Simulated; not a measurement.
Records of electronic-structure calculations.

**(CdS)2(CdSe)1 [001] superlattice, started as zinc blende: from the cell to its phonons**

Symmetry: I-4m2, No. 119, tetragonal system. Conventional cell: a = 4.180 Å, b = 4.180 Å, c = 17.717 Å, α = 90.00°, β = 90.00°, γ = 90.00°. Cd has 2 S at 2.53 Å and 2 Se at 2.62 Å nearest. Nearest to Cd lie 4 S at 2.53 Å. S has 4 Cd at 2.53 Å nearest. Se has 4 Cd at 2.62 Å nearest. Farther neighbours and most contacts between anions are not listed.

| Property | Result |
| --- | --- |
| method | DFT PBEsol, scalar-relativistic, plane waves, PAW |
| program | unnamed code |
| settings of one run | cutoff 420 eV, 8×8×8 k-mesh, fixed occupations |
| cost | 4 runs, 62 min in all on 4 threads of Arm Neoverse V2, shared host (the runs of this entry) |
| notes | The structure was built from a prototype and need not be the compound’s stable phase. The program’s warnings: field response mesh resolution and symmetry narrowed by fft grid. With the field response the log warns that the k mesh is coarse for the force constants too, so the frequencies may not be converged. The starting cell was built on a prototype and not taken from a measurement, so the phase need not exist. These are harmonic frequencies at zero temperature: anharmonic shifts, linewidths and thermal expansion are left out. |
| space group after relaxation (within 0.01 Å) | I-4m2 |
| volume per atom | 25.8 Å³ |
| gap on the k-mesh | 0.777 eV |
| highest optical mode at the zone centre (no LO-TO term) | 279 cm⁻¹ |
| top of the zone-centre spectrum with the field | 279 cm⁻¹ |
| lowest optical zone-centre mode | 43.1 cm⁻¹ |
| mean high-frequency dielectric constant | 6.99 |
| mean static dielectric constant | 10.5 |
| largest Born charge (third of the trace) | -2.27 e |
| imaginary modes at Γ (the only wavevector solved) | none |

The structure is stable against zone-centre distortions, since no mode there is imaginary; other wavevectors were not solved, so zone-boundary instabilities are untested. Without the field, the optical modes at Γ span 43 to 279 cm⁻¹.

[Hosts, paths, dates, database ids (printed as entryN), source tags and the programs' standing remarks are cut or masked in the printed files.]
